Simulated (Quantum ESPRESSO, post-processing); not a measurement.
# Complex bands of CsPbBr3 (cubic perovskite type) under compression and tension, part 2 of 2

How does squeezing or stretching CsPbBr3 (cubic perovskite type) change its quality as a tunnel barrier?

Quantum ESPRESSO 7.5; plane-wave DFT, PBE, GBRV ultrasoft pseudopotentials.

So far. Step 6 (Ground state, a = 6.093 Å): The run needed 9 iterations to bring the estimated error under 1e-09 Ry.

## Step 9: Complex band structure, a = 6.276 Å (continued)

K across = (0, 0) in the cell's reciprocal vectors; values within 0.0025 1/Å of each other count once, columns are sorted by size at each energy, a dash where no further value was kept. Im kz of the slowest decaying states against energy, zero at the highest filled level of the SCF mesh:

```
energy (eV)  decay 1 (Å⁻¹)  decay 2 (Å⁻¹)  decay 3 (Å⁻¹)
      -0.92           0.07          0.073          0.232
      -0.69          0.096          0.329          0.369
      -0.46          0.141          0.397           0.46
      -0.23          0.164          0.433          0.516
       0.00          0.179          0.454          0.555
       0.23          0.188          0.467           0.58
       0.46          0.193          0.473           0.59
       0.69          0.195          0.474          0.594
       0.92          0.194          0.471          0.596
       1.15          0.191          0.465          0.594
       1.38          0.185          0.455           0.59
       1.61          0.177          0.443          0.584
       1.84          0.165          0.428          0.575
       2.07          0.149           0.41          0.565
       2.30          0.128          0.389          0.553
       2.53          0.099          0.365          0.539
       2.76          0.046          0.336          0.523
       2.99          0.301          0.506          0.591
       3.22          0.259          0.486          0.564
       3.45          0.203          0.463          0.535
       3.68          0.117          0.438          0.504
       3.91          0.409          0.469           0.56
       4.14          0.037          0.377          0.431
       4.37          0.026          0.338          0.387
       4.60          0.291          0.334          0.472
       4.83           0.23          0.266          0.359
       5.06          0.026          0.133          0.161
       5.29          0.089          0.433          0.438
       5.52          0.054          0.087          0.101
       5.75          0.088          0.103          0.194
       5.98          0.086          0.134          0.151
```

## Step 10: Self-consistent run, a = 6.459 Å

Input file a4.scf.in:

```
&control
  prefix = 'a4.scf'
  outdir = './out'
  pseudo_dir = './pseudo'
  calculation = 'scf'
  tprnfor = .true.
/
&system
  ibrav = 0
  nat = 5
  ntyp = 3
  ecutwfc = 40
  ecutrho = 200
  occupations = 'fixed'
  nbnd = 26
/
&electrons
  conv_thr = 1e-09
  mixing_beta = 0.6
  electron_maxstep = 120
/
ATOMIC_SPECIES
  Cs  132.9055  cs_pbe_v1.uspp.F.UPF
  Br  79.9040  br_pbe_v1.4.uspp.F.UPF
  Pb  207.2000  pb_pbe_v1.uspp.F.UPF
CELL_PARAMETERS angstrom
  6.45900000000000 0.00000000000000 0.00000000000000
  0.00000000000000 6.45900000000000 0.00000000000000
  0.00000000000000 0.00000000000000 6.45900000000000
ATOMIC_POSITIONS crystal
  Cs  0.000000000000 0.000000000000 0.000000000000
  Br  0.500000000000 0.500000000000 0.000000000000
  Pb  0.500000000000 0.500000000000 0.500000000000
  Br  0.500000000000 0.000000000000 0.500000000000
  Br  0.000000000000 0.500000000000 0.500000000000
K_POINTS automatic
  4 4 4 0 0 0
```

The run is started by

```console
OMP_NUM_THREADS=1 mpirun -n 4 pw.x -nk 4 -in a4.scf.in > a4.scf.out
```

Run time: 19 s. Hardware: 4 MPI ranks of Arm Neoverse V1, shared host; peak memory 0.65 GiB.

This step gave:

```
free energy                          : -5009.7203 eV
valence top, on the run's zero       : 0.5455 eV
conduction bottom, on the run's zero : 2.793 eV
gap by band count                    : 2.248 eV
```

## Step 11: Complex bands with pwcond.x, a = 6.459 Å

Input file a4.cbs.in:

```
&inputcond
  outdir = './out'
  prefixl = 'a4.scf'
  band_file = 'a4.cbs'
  ikind = 0
  ewind = 4.0
  epsproj = 1e-05
  nz1 = 7
  energy0 = 5.98
  denergy = -0.23
/
3
  0.00000000 0.00000000 1.00000000
  0.50000000 0.00000000 1.00000000
  0.50000000 0.50000000 1.00000000
31
```

The run is started by

```console
OMP_NUM_THREADS=1 mpirun -n 4 pwcond.x -in a4.cbs.in > a4.cbs.out
```

Run time: 16 min. Hardware: 4 MPI ranks; peak memory 0.6 GiB.

Read from the output:

* peak of the smallest κ at the zone centre: 0.199 Å⁻¹
* peak of the smallest κ at (1/2, 0): 0.177 Å⁻¹
* peak of the smallest κ at (1/2, 1/2): 0.149 Å⁻¹

K across = (0, 0) in the cell's reciprocal vectors; values within 0.0025 1/Å of each other count once, columns are sorted by size at each energy, a dash where no further value was kept. Im kz of the slowest decaying states against energy, zero at the highest filled level of the SCF mesh:

| energy (eV) | decay 1 (Å⁻¹) | decay 2 (Å⁻¹) | decay 3 (Å⁻¹) |
| --- | --- | --- | --- |
| -0.92 | 0.089 | 0.342 | 0.362 |
| -0.69 | 0.142 | 0.219 | 0.458 |
| -0.46 | 0.122 | 0.267 | 0.294 |
| -0.23 | 0.157 | 0.381 | 0.431 |
| 0.00 | 0.176 | 0.431 | 0.505 |
| 0.23 | 0.188 | 0.459 | 0.554 |
| 0.46 | 0.195 | 0.474 | 0.589 |
| 0.69 | 0.199 | 0.482 | 0.6 |
| 0.92 | 0.199 | 0.484 | 0.607 |
| 1.15 | 0.196 | 0.482 | 0.609 |
| 1.38 | 0.191 | 0.476 | 0.608 |
| 1.61 | 0.182 | 0.467 | 0.605 |
| 1.84 | 0.17 | 0.455 | 0.599 |
| 2.07 | 0.154 | 0.439 | 0.591 |
| 2.30 | 0.133 | 0.421 | 0.581 |
| 2.53 | 0.102 | 0.399 | 0.57 |
| 2.76 | 0.047 | 0.373 | 0.556 |
| 2.99 | 0.343 | 0.54 | 0.633 |
| 3.22 | 0.307 | 0.523 | 0.608 |
| 3.45 | 0.263 | 0.503 | 0.582 |
| 3.68 | 0.206 | 0.481 | 0.554 |
| 3.91 | 0.111 | 0.456 | 0.523 |
| 4.14 | 0.021 | 0.428 | 0.49 |
| 4.37 | 0.042 | 0.396 | 0.453 |
| 4.60 | 0.359 | 0.368 | 0.411 |
| 4.83 | 0.185 | 0.314 | 0.362 |
| 5.06 | 0.256 | 0.301 | 0.541 |
| 5.29 | 0.065 | 0.069 | 0.17 |
| 5.52 | 0.091 | 0.137 | 0.21 |
| 5.75 | 0.069 | 0.153 | 0.193 |
| 5.98 | 0.121 | 0.131 | 0.171 |

## Step 12: The series side by side

Energy, gap and decay by lattice constant:

| a (Å) | energy over the lowest (eV a cell) | gap on the mesh (eV) | slowest κ at mid-gap (1/Å) | at k across | peak of κ at the zone centre (1/Å) |
| --- | --- | --- | --- | --- | --- |
| 5.728 | 0.271 | 1.20 | 0.077 | (1/2, 1/2) | - |
| 5.911 | 0.009 | 1.62 | 0.102 | (1/2, 1/2) | - |
| 6.093 | 0.000 | 1.92 | 0.121 | (1/2, 1/2) | - |
| 6.276 | 0.171 | 2.13 | 0.135 | (1/2, 1/2) | 0.195 |
| 6.459 | 0.468 | 2.25 | 0.146 | (1/2, 1/2) | 0.199 |

## Step 13: The arithmetic

Through 10 Å of barrier T ∝ exp(−2κd) is exp(−20 × 0.077) = 0.21 at a = 5.728 Å and exp(−20 × 0.146) = 0.054 at 6.459 Å, interfaces aside.

## Step 14: Results

```yaml
lattice_constant_of_least_energy: 6.007 Å
at_a_5p728_a_gap_slowest_decay_at_mid_gap: 1.20 eV, 0.077 1/Å
at_a_5p911_a_gap_slowest_decay_at_mid_gap: 1.62 eV, 0.102 1/Å
at_a_6p093_a_gap_slowest_decay_at_mid_gap: 1.92 eV, 0.121 1/Å
at_a_6p276_a_gap_slowest_decay_at_mid_gap: 2.13 eV, 0.135 1/Å
at_a_6p459_a_gap_slowest_decay_at_mid_gap: 2.25 eV, 0.146 1/Å
```

In words: At a = 6.093 Å, the point nearest the energy minimum, the gap is 1.92 eV and the slowest state decays with κ = 0.121 1/Å at mid-gap (PBE, GBRV ultrasoft). A third-order Birch-Murnaghan fit puts the least energy at a = 6.007 Å. As the lattice grows from 5.73 to 6.46 Å the gap rises (1.20 to 2.25 eV) and the slowest decay at mid-gap rises (0.077 to 0.146 1/Å). Of the three points across the current, the slowest decay belongs to (1/2, 1/2) throughout. In a two-band model κ at mid-gap is 0.5123 √(m* E_g/4) with m* in electron masses; the values here ask for m* of 0.08 to 0.15, while κ/E_g runs from 0.063 to 0.065 1/(Å eV). κ at mid-gap is interpolated between grid points. Where the gap is indirect this mass is a fitting number, not a band mass. The cubic structure is imposed; its stability was not tested, and many such compounds tilt or take other structures. Only three points across the current were solved, and the gap is that of the SCF mesh. A semilocal gap is too small, and so are decay constants deep inside it. Spin-orbit coupling is left out; depending on the atoms that carry the levels of interest, it can split and shift them by tenths of an eV to an eV or more.

[Logs are printed without paths, hosts, clocks, repeated set-up lines and the standing remarks that a program may print on its own settings, such as how far it seeks lower states.]

[Hosts, paths, dates, database ids (printed as entryN), source tags and the programs' standing remarks are cut or masked in the printed files.]

[Maps of the electrostatic potential energy from the unnamed code leave out the sawtooth potential of an applied field or a dipole correction, so their vacuum need not be flat; planar profiles and work functions include it.]
